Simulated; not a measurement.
# P (honeycomb bilayer): band edges against the vacuum level

Wanted: ionisation potential and electron affinity of P (honeycomb bilayer) from density functionals and G0W0.

Calculated with an electronic-structure code; density functionals and G0W0, plane waves, PAW, Coulomb interaction cut off across the vacuum.

**1. Starting point**

The cell holds 4 atoms: 4 P. Cell: a = 3.251 Å, b = 3.251 Å, c = 36.000 Å, α = 90.0°, β = 90.0°, γ = 120.0°. Regions: layer 1 (P-hc), 2 atoms (2 P); layer 2 (P-hc), 2 atoms (2 P). Vacuum lies along c.

The structure was relaxed with PBE-D3(BJ). In the band run's own cell and settings the largest force is 0.09 eV/Å. The runs that relaxed it are not among those shown. The Coulomb interaction is cut off across the vacuum.

**2. PBE, 6×6×1 mesh**

Levels along a band path, at the cheap level, show where the edges lie and whether the meshes to come will hold them.

This step: DFT, PBE, plane waves, PAW; PAW set soft_1.

The input, input.yaml:

```yaml
crystal:
  lattice:
    - [3.2508893006, 0.0, 0.0]
    - [-1.6254446503, 2.8153527192, 0.0]
    - [0.0, 0.0, 36.0]
  atoms:
    - { symbol: P, position: [0.3333333333, 0.6666666667, 0.4456512842] }
    - { symbol: P, position: [0.6666666667, 0.3333333333, 0.4110341865] }
    - { symbol: P, position: [0.6666666667, 0.3333333333, 0.5889658135] }
    - { symbol: P, position: [0.3333333333, 0.6666666667, 0.5543487158] }
  periodic: [true, true, false]
kpoints:
  mp_grid: { grid: [6, 6, 1] }
  band_path:
    path:
      - [0, 0, 0]
      - [0.5, 0, 0]
      - [0.3333333333333, 0.3333333333333, 0]
      - [0, 0, 0]
    npoints: 10
hamiltonian:
  xc: pbe
  pseudopotentials: { kind: paw, paw: { folder: soft_1 } }
scf:
  occupations: { method: fermi_dirac, width: 0.02 }
  n_extra_bands: 5
output:
  eigenvalues: true
  forces: true
  stress: true
  write_density: true
  write_potential: true
  elf: true
  volumetric_format: npy
```

The run is started by

```
$ dft run input.yaml --threads 3 --pin off --max-ram 92160MiB --backend cuda --events-out ev --progress --plain --runs-dir out --devices 1 --max-vram 13GiB
```

Numbers of over 12 decimals in the logs are rounded to 6 here.

Output:

```text
scf.n_extra_bands = 5 over 10 filled bands (N_el = 20.0): the run solves 15 bands
GPUs: using 1 of 1 available (devices: 1).
Engine: dft, x86_64-unknown-linux-gnu
Pseudopotentials: kind: paw
Pseudopotential: P, paw, valence charge 5, recommended cutoff 420 eV (normal), soft_1/P.paw
Functional definition: PBE
  parameter kappa = 0.804
  parameter beta = 0.066725
  exchange = pbe_x(kappa = kappa, mu = beta*pi^2/3)
  correlation = pbe_c(beta = beta)
device memory: the entry about to start is reckoned to put 3.1 GiB on a device that reports 61.2 GiB free (of which the cap on the GPU budget leaves the run 13.0 GiB)
GPU FFT provider: cuFFT
GPU libraries: cuBLAS 13.8.2, cuFFT 12.4.0, cuSOLVER 12.3.4
Crystal: 4 atoms, lattice volume = 329.486 Å³
Basis set: ecut = 420 eV, 6541 PW (Γ), exchange–correlation on 48×48×486 points (8 copies of the dense FFT grid, shifted against one another)
Bands: 15, of which v1, the nominal top of the filled ones, is band 10 counted from 1 (9 counted from 0)
Symmetry: 12 space group operations
Space group: P-6m2 (ITA 187), of the structure as read, at distance tolerance 6.9e-5 Å
k-points: 7 of 36 (time reversal used)
Non-local potential: P, projectors of the file, l = 0: 2, l = 1: 2, l = 2: 1
PAW form: soft (Blöchl's): semilocal exchange-correlation on the pseudo side does not see the compensation charge
PAW one-centre angular grid: P, 110 points (default); XC on 64 Gauss nodes
Initial density: superposition of atomic densities (neutral atoms: chi_scale 0, normalization atom)
Initial wavefunctions: pseudopotential atomic-orbital guess
GPU buffer pool allocated for 139968 grid points (all kernels)
GPU transforms: local potential and band sums: pruned to the plane-wave sphere, on 24×24×243
Functional: x = pbe(κ = 0.804, μ = 0.219515), c = pbe(β = 0.066725)
SCF iter   1: F=—  HF=-3022.769025 eV  |F-HF|=—  |Δ(HF+E_count)|=         —  Δρ=1.89e-2  dr2=8.98e-1  ethr=3.10e-3  ⟨swp⟩=15.0  Hψ=1267  notcnv=0
preconditioner: auto → Resta (q_TF=auto, 1.710 Å⁻¹)  ε∞=2.0  [insulator: Δε(μ)=1.567 eV  Ē_g=9.262 eV  σ=0.020 eV  W_gap=1.00  n_scr=18 (ndim 8)  ℏωp=9.1 eV  f_vac=0.691  D(μ)=0.00/eV (n_scr^D=0)  ε∞_Penn≈2.0  vacuum switching on, ρ_ref=6.2e-3 e/Å³]
SCF iter   2: F=—  HF=-3022.587806 eV  |F-HF|=—  |Δ(HF+E_count)|=   1.81e-1  Δρ=9.70e-3  dr2=2.29e-1  ethr=3.10e-3  ⟨swp⟩=1.1  Hψ=162  notcnv=0
SCF iter   3: F=—  HF=-3022.553186 eV  |F-HF|=—  |Δ(HF+E_count)|=   3.46e-2  Δρ=1.20e-3  dr2=6.75e-3  ethr=1.15e-3  ⟨swp⟩=3.3  Hψ=213  notcnv=0  defer=6
SCF iter   4: F=—  HF=-3022.555497 eV  |F-HF|=—  |Δ(HF+E_count)|=   2.31e-3  Δρ=1.23e-3  dr2=2.38e-2  ethr=3.38e-5  ⟨swp⟩=4.7  Hψ=349  notcnv=0  defer=6
SCF iter   5: F=—  HF=-3022.552875 eV  |F-HF|=—  |Δ(HF+E_count)|=   2.62e-3  Δρ=9.31e-4  dr2=5.53e-3  ethr=3.38e-5  ⟨swp⟩=3.4  Hψ=190  notcnv=0  defer=6
SCF iter   6: F=—  HF=-3022.550892 eV  |F-HF|=—  |Δ(HF+E_count)|=   1.98e-3  Δρ=1.06e-4  dr2=9.06e-5  ethr=2.77e-5  ⟨swp⟩=2.9  Hψ=220  notcnv=0  defer=6
SCF iter   7: F=—  HF=-3022.550984 eV  |F-HF|=—  |Δ(HF+E_count)|=   9.21e-5  Δρ=2.78e-5  dr2=3.29e-6  ethr=4.53e-7  ⟨swp⟩=3.9  Hψ=253  notcnv=0  defer=6
SCF iter   8: F=—  HF=-3022.550984 eV  |F-HF|=—  |Δ(HF+E_count)|=   8.58e-8  Δρ=5.15e-6  dr2=2.14e-7  ethr=1.65e-8  ⟨swp⟩=3.4  Hψ=232  notcnv=0  defer=6
SCF iter   9: F=-3022.550984 eV  HF=-3022.550984 eV  |F-HF|=1.80e-8  |Δ(HF+E_count)|=   4.07e-8  Δρ=1.96e-6  dr2=3.09e-8  ethr=5.00e-10  ⟨swp⟩=23.6  Hψ=1259  notcnv=0
SCF 1 converged in 9 iterations: F = -3022.550984 eV  dr2 = 3.09e-8
[...]
device memory: the entry about to start is reckoned to put 1.7 GiB on a device that reports 55.2 GiB free (of which the cap on the GPU budget leaves the run 13.0 GiB)
NSCF: frozen V_eff on 31 k-points, pencils in batches of 32, up to order 68
WARN: The output density's exchange-correlation potential varies sharply where the density is thin. Do not read a vacuum level from v_tot or v_xc, or from such a field of the output density. On a cell that repeats whose density bears no net charge and no dipole along the vacuum's axis use v_es (v_loc + v_h of the components); under efield.dipole_correction with no amplitude use v_es + v_field, which holds any externa [...]
SCF converged after 9 iterations
Free energy (F): -3022.550984 eV
Harris-Foulkes:  -3022.550984 eV  (|F-HF|=1.80e-8)
Internal energy: -3022.550984 eV  (E = F + TS)
E sigma→0 (E₀):  -3022.550984 eV
Fermi energy:    -5.113380 eV
--- Per-component energies (eV) ---
  E_band       = -227.839546
  E_kinetic    = 272.066594
  E_local      = -23663.919338  (includes V_loc(G=0)·N_el)
  E_nonlocal   = 130.809820
  E_hartree    = 11652.777269
  E_xc         = -289.709502
  E_vxc        = -241.470137  (∫ρ·V_xc dr)
  E_paw        = -2232.697413  (= ΣΔE_a)
  E_vpaw       = -30.876222  (= ΣTr[D̂ρ^β])
  E_aug_tail   = -0.000001  (compensation charges beyond the density's cutoff)
  E_ewald      = 11108.121587
  E_smearing   = -0.000000  (= −TS)
  E_closure    = 0.000000  (closes the sum)
  Σ components = -3022.550984   (vs F -3022.550984, Δ=0.00e0)
--- Forces (eV/Å), atoms counted from 1 ---
  atom   1  P     -0.00000000     0.00000000    -0.08585367
  atom   2  P     -0.00000000    -0.00000000    -0.01616131
  atom   3  P     -0.00000000    -0.00000000     0.01616131
  atom   4  P     -0.00000000     0.00000000     0.08585367
  max |Σ_I F_I| component: 1.85e-16 eV/Å
--- 2D stress c σ (N/m, compression-positive) ---
        2.144824       0.000000       0.000000
       -0.000000       2.144824       0.000000
        0.000000       0.000000       0.000000
  P = ½ c Tr σ = 2.1448 N/m
--- Band table (eV; the first three rows and the last of 7) ---
  k-point 0: bands = [... 6 lower, -6.1943, -6.1839, -6.1839, -6.1606, -2.1780, -2.1780, -2.1729, -2.1480, ... 1 higher]
  k-point 1: bands = [... 6 lower, -7.0068, -6.9951, -6.8180, -5.9560, -3.2030, -3.1181, -1.2140 (-1.2140°), -1.1601, ... 1 higher]
  k-point 2: bands = [... 6 lower, -8.0282, -8.0157, -6.6852, -6.2145, -4.3548, -4.0620, -2.2802, -1.8149, ... 1 higher]
  k-point 6: bands = [... 6 lower, -8.1704, -7.9468, -7.8755, -7.6840, -4.2169, -3.9114, -1.0290, -0.9484, ... 1 higher]
  ° read free of the cell's end (the report's vacuum.weakly_bound_levels)
```

Run time: 9.4 s. Hardware: 1 × NVIDIA H100 80GB HBM3 (shared by 6 runs) with 3 threads of AMD EPYC 7R13 (Zen 3), shared host; peak memory 0.98 GiB.

The column dr2 measures how far the density is from self-consistency, as an energy; F and HF (Harris–Foulkes) agree once it is small.

This step gave:

| Property | Result |
| --- | --- |
| filled bands | 10 |
| gap | 1.487 eV |
| valence top at | k = (0.133, 0.133, 0.000) |
| conduction bottom at | k = (0.350, 0.000, 0.000) |
| least direct gap | 1.764 eV |
| cell height | 36 Å |
| thickness between outer atoms | 6.406 Å |
| ionisation potential (top face) | 5.857 eV |
| electron affinity (top face) | 4.370 eV |

The gap is indirect, with the least direct gap 0.28 eV higher.

Planar mean of the electrostatic potential energy against height above the sheet's middle:

height above the sheet's middle (Å), planar mean of the electrostatic potential energy (eV) and a bar from the least value:
```
     -7.0        0.0 ##############################
     -6.5        0.0 ##############################
     -6.0        0.0 ##############################
     -5.5       -0.1 ##############################
     -5.0       -0.3 #############################
     -4.5       -1.2 ############################
     -4.0       -5.1 #####################
     -3.5      -13.8 #####
     -3.0      -16.2 
     -2.5      -15.3 ##
     -2.0      -16.2 
     -1.5      -11.3 #########
     -1.0       -3.3 ########################
     -0.5       -0.9 ############################
      0.0       -0.4 #############################
      0.5       -0.9 ############################
      1.0       -3.3 ########################
      1.5      -11.3 #########
      2.0      -16.2 
      2.5      -15.3 ##
      3.0      -16.2 
      3.5      -13.8 #####
      4.0       -5.1 #####################
      4.5       -1.2 ############################
      5.0       -0.3 #############################
      5.5       -0.1 ##############################
      6.0        0.0 ##############################
      6.5        0.0 ##############################
      7.0        0.0 ##############################
```

**3. HSE06, 6×6×1 mesh**

HSE06 mixes in a quarter of exact exchange at short range. Exchange couples all pairs of k points, which makes a full band path dear, so levels are read on the mesh and at chosen points.

This step: DFT, HSE06, plane waves, PAW; PAW set soft_1.

The input, input.yaml:

```yaml
crystal:
  lattice:
    - [3.2508893006, 0.0, 0.0]
    - [-1.6254446503, 2.8153527192, 0.0]
    - [0.0, 0.0, 36.0]
  atoms:
    - { symbol: P, position: [0.3333333333, 0.6666666667, 0.4456512842] }
    - { symbol: P, position: [0.6666666667, 0.3333333333, 0.4110341865] }
    - { symbol: P, position: [0.6666666667, 0.3333333333, 0.5889658135] }
    - { symbol: P, position: [0.3333333333, 0.6666666667, 0.5543487158] }
  periodic: [true, true, false]
kpoints:
  mp_grid: { grid: [6, 6, 1] }
  band_path:
    path:
      - [0.0, 0.0, 0.0]
      - [0.5, 0.0, 0.0]
      - [0.3333333333, 0.3333333333, 0.0]
      - [0.1333333333, 0.1333333333, 0.0]
      - [0.35, 0.0, 0.0]
      - [0.3, 0.0, 0.0]
    npoints: 1
hamiltonian:
  xc: hse06
  pseudopotentials: { kind: paw, paw: { folder: soft_1 } }
scf:
  occupations: { method: fixed }
  n_extra_bands: 5
output:
  eigenvalues: true
```

Output:

```text
[...]
GPUs: using 1 of 1 available (devices: 1).
[...]
davidson cushion auto → on  (no smearing: the cushion is to keep the highest requested band from converging to the state above it; pin scf.eigensolver.cushion to override)
[...]
GPU FFT provider: cuFFT
GPU libraries: cuBLAS 13.8.2, cuFFT 12.4.0, cuSOLVER 12.3.4
Crystal: 4 atoms, lattice volume = 329.486 Å³
Basis set: ecut = 420 eV, 6541 PW (Γ)
Bands: 15, of which v1, the nominal top of the filled ones, is band 10 counted from 1 (9 counted from 0)
[... 1 set-up line left out ...]
[...]
k-points: 7 of 36 (time reversal used)
[...]
GPU buffer pool allocated for 139968 grid points (all kernels)
[...]
iter 1 solved again at ethr=4.60e-3 eV; its pass at ethr=1.00e-1 eV (dr2=9.20e-1 eV) is discarded
[...]
NSCF: frozen V_eff on 6 k-points
hybrid SCF converged: 2 outer / 9 inner (+5 warm-up), last move |dexx| = 1.56e-7 eV, tail = 9.71e-8 eV
Stability not checked: this state was not tested for a lower state beside it, because the functional holds exact exchange (a hybrid, or Hartree-Fock), whose exchange loop this test does not read (fock_operator; see scf.lower_state_search)
Free energy (F): -3024.329132 eV
Frozen-core exchange: fock
[...]
Internal energy: -3024.329132 eV  (E = F + TS)
E sigma→0 (E₀):  -3024.329132 eV
Fermi energy:    -6.407938 eV
[...]
--- Band table (eV; the first three rows and the last of 7) ---
  k-point 0: bands = [... 6 lower, -6.6966, -6.6966, -6.6859, -6.6859, -1.7129, -1.7129, -1.6807, -1.6807, ... 1 higher]
  k-point 1: bands = [... 6 lower, -7.5732, -7.5611, -7.4324, -6.4946, -2.8466, -2.7490, -0.6525, -0.5936, ... 1 higher]
  k-point 2: bands = [... 6 lower, -8.7061, -8.6929, -7.2921, -6.7558, -4.1115, -3.7983, -1.9299, -1.4264, ... 1 higher]
  k-point 6: bands = [... 6 lower, -8.9300, -8.6728, -8.6030, -8.3788, -3.9948, -3.6547, -0.5969, -0.4743, ... 1 higher]
  the weakly bound empty levels are not read free of the cell's end (exact_exchange)
```

It took 19 s on 1 × NVIDIA H100 80GB HBM3 (shared by 6 runs) with 3 threads; peak memory 1.3 GiB; 17 s of CPU time.

This step gave:

| Property | Result |
| --- | --- |
| gap | 2.256 eV |
| valence top at | k = (0.133, 0.133, 0.000) |
| conduction bottom at | k = (0.350, 0.000, 0.000) |
| least direct gap | 2.560 eV |
| cell height | 36 Å |
| thickness between outer atoms | 6.406 Å |
| ionisation potential (top face) | 6.389 eV |
| electron affinity (top face) | 4.133 eV |
| exact-exchange fraction | 0.25 |

The gap stands +0.77 eV against PBE.

**4. G0W0@PBE, 228 bands, 6×6×1 mesh**

G0W0 replaces the xc potential by the self-energy, built once from these orbitals. Only a window of levels is corrected, while the sums run over the empty bands that the input names. This step takes PAW set soft_1 files.

This step: G0W0 on PBE, plane waves, PAW; PAW set soft_1.

The input, input.yaml:

```yaml
crystal:
  lattice:
    - [3.2508893006, 0.0, 0.0]
    - [-1.6254446503, 2.8153527192, 0.0]
    - [0.0, 0.0, 36.0]
  atoms:
    - { symbol: P, position: [0.3333333333, 0.6666666667, 0.4456512842] }
    - { symbol: P, position: [0.6666666667, 0.3333333333, 0.4110341865] }
    - { symbol: P, position: [0.6666666667, 0.3333333333, 0.5889658135] }
    - { symbol: P, position: [0.3333333333, 0.6666666667, 0.5543487158] }
  periodic: [true, true, false]
kpoints:
  mp_grid: { grid: [6, 6, 1] }
hamiltonian:
  xc: pbe
  pseudopotentials: { kind: paw, paw: { folder: soft_1 } }
scf:
  occupations: { method: fixed }
gw:
  n_empty_bands: 218
  ecut_chi: 44
  qp_bands: [v2, c2]
  qp_kpoints: band_edges
  screening: { model: contour_deformation }
```

Output:

```text
GPUs: using 1 of 1 available (devices: 1).
[...]
GPU FFT provider: cuFFT
GPU libraries: cuBLAS 13.8.2, cuFFT 12.4.0, cuSOLVER 12.3.4
Crystal: 4 atoms, lattice volume = 329.486 Å³
Basis set: ecut = 420 eV, 6541 PW (Γ)
Bands: 14, of which v1, the nominal top of the filled ones, is band 10 counted from 1 (9 counted from 0)
[... 1 set-up line left out ...]
[...]
k-points: 7 of 36 (time reversal used)
[...]
1    12     -3.1176    -8.7188    -3.8134   -13.3910  0.7441    -2.2438    -2.2589  root
[...]
6     9     -7.8751   -16.2722     2.5015   -13.4899  0.6982    -8.1587    -8.1557  root
     6    10     -7.6836   -16.3039     2.3593   -13.6953  0.7116    -7.9348    -7.9329  root
     6    11     -4.2165    -7.0878    -3.3009   -10.9800  0.7560    -3.6186    -3.6252  root
     6    12     -3.9110    -7.3532    -3.4176   -11.4238  0.7508    -3.2489    -3.2581  root
[key lines of the parts left out:]
SCF converged after 10 iterations
Free energy (F): -3022.551224 eV
Fermi energy:    -5.871823 eV
```

It took 13 s on 1 × NVIDIA H100 80GB HBM3 (shared by 6 runs) with 3 threads; peak memory 1.3 GiB; 14 s of CPU time.

Numbers from this step:

```
bands summed                                 : 228
plane waves in the screening matrix          : 213
G0W0 gap on the mesh                         : 2.436 eV
k of the valence top                         : 0.1667, 0.1667, 0
k of the conduction bottom                   : 0, 0.3333, 0
starting gap on the mesh                     : 1.517 eV
least direct G0W0 gap on the computed points : 2.751 eV
```

The gap on the mesh goes from 1.52 eV to 2.44 eV, a correction of +0.92 eV. Between the two edge states, bare exchange in place of the xc potential would open the gap by 6.00 eV, and correlation takes back 5.09 eV. The start differs from the 1.49 eV found before because this mesh misses an edge.

**5. G0W0@PBE, 545 bands, 6×6×1 mesh**

Bands and screening cutoff are moved together, since each hides the error of the other.

input.yaml, as its differences from that of step 4:

```diff
@@ -18,5 +18,6 @@
   occupations: { method: fixed }
+  convergence: { dr2_threshold: 1.0e-10 }
 gw:
-  n_empty_bands: 218
-  ecut_chi: 44
+  n_empty_bands: 535
+  ecut_chi: 80.0
   qp_bands: [v2, c2]
```

Output:

```text
GPUs: using 1 of 1 available (devices: 1).
[...]
GPU FFT provider: cuFFT
GPU libraries: cuBLAS 13.8.2, cuFFT 12.4.0, cuSOLVER 12.3.4
Crystal: 4 atoms, lattice volume = 329.486 Å³
Basis set: ecut = 420 eV, 6541 PW (Γ)
Bands: 14, of which v1, the nominal top of the filled ones, is band 10 counted from 1 (9 counted from 0)
[... 1 set-up line left out ...]
[...]
k-points: 7 of 36 (time reversal used)
[...]
2    12     -4.0618    -8.2313    -3.6794   -12.4100  0.7525    -3.5576    -3.5625  root
[...]
6     9     -7.8753   -16.2722     2.2252   -13.4900  0.6941    -8.4399    -8.4324  root
     6    10     -7.6838   -16.3039     2.0786   -13.6953  0.7067    -8.2254    -8.2138  root
     6    11     -4.2167    -7.0878    -3.4701   -10.9801  0.7528    -3.7914    -3.7945  root
     6    12     -3.9112    -7.3532    -3.6000   -11.4238  0.7474    -3.4362    -3.4407  root
[key lines of the parts left out:]
SCF converged after 12 iterations
Free energy (F): -3022.551224 eV
Fermi energy:    -5.872019 eV
```

The job ended after 24 s (1 × NVIDIA H100 80GB HBM3 (shared by 6 runs) with 3 threads; peak memory 1.8 GiB; 26 s of CPU time).

This step gave:

```yaml
bands_summed: 545
plane_waves_in_the_screening_matrix: 563
g0w0_gap_on_the_mesh: 2.539 eV
k_of_the_valence_top: 0.1667, 0.1667, 0
k_of_the_conduction_bottom: 0, 0.3333, 0
starting_gap_on_the_mesh: 1.517 eV
least_direct_g0w0_gap_on_the_computed_points: 2.853 eV
```

Against the run with 6×6×1 mesh, 218 empty bands, screening to 44 eV, PAW set soft_1 files, the gap moves by +0.10 eV.

**6. Edges on one scale**

Energies in eV below the vacuum level of the top face. Times are wall times on 1 × NVIDIA H100 80GB HBM3 (shared by 6 runs) with 3 threads of AMD EPYC 7R13 (Zen 3), shared host, good to a factor of about two.

```tsv
level	mesh	ionisation potential	electron affinity	difference	time
PBE	6×6×1	5.86	4.37	1.49	9.4 s
HSE06	6×6×1	6.39	4.13	2.26	19 s
G0W0@PBE, 228 bands	6×6×1	6.13	3.69	2.44	13 s
G0W0@PBE, 545 bands	6×6×1	6.43	3.89	2.54	24 s
```

**7. What came out**

```yaml
pbe: IP 5.86 eV, EA 4.37 eV
hse06: IP 6.39 eV, EA 4.13 eV
g0w0_pbe_545_bands_short_of_the_band_limit: IP 6.43 eV, EA 3.89 eV
estimated_g0w0_limit: IP 6.65 eV, EA 4.04 eV
known_limits: not at the basis limit; coarse mesh for a sheet
```

From 228 to 545 bands the ionisation potential grows by +0.30 eV while the gap changes by +0.10 eV. A line in one over the bands estimates limits of 6.65 eV and 4.04 eV. The 6×6×1 mesh misses a band edge: over a band path and the mesh of a run apart the PBE gap is 1.49 eV, so the G0W0 gap over the zone may lie about 0.03 eV below its value on the mesh. Absolute G0W0 levels, the valence edge above all, usually converge more slowly with bands than the gap, and all values hold for this one mesh. The mesh in the plane is coarse for a sheet; gap and any exciton binding can still move on denser ones.

[Paths, hosts, dates, memory and timing lines, banners, echoed tables and standing remarks are left out of the program output.]

[Logs are printed without paths, hosts, clocks, repeated set-up lines and the standing remarks that a program may print on its own settings, such as how far it seeks lower states.]

[Runs of the session that timed out or met a known fault of the program may be left out.]

[Cells called generated may have been cut or substituted from an entry of the Crystallography Open Database or the Materials Project.]

[Hosts, paths, dates, database ids (printed as entryN), source tags and the programs' standing remarks are cut or masked in the printed files.]
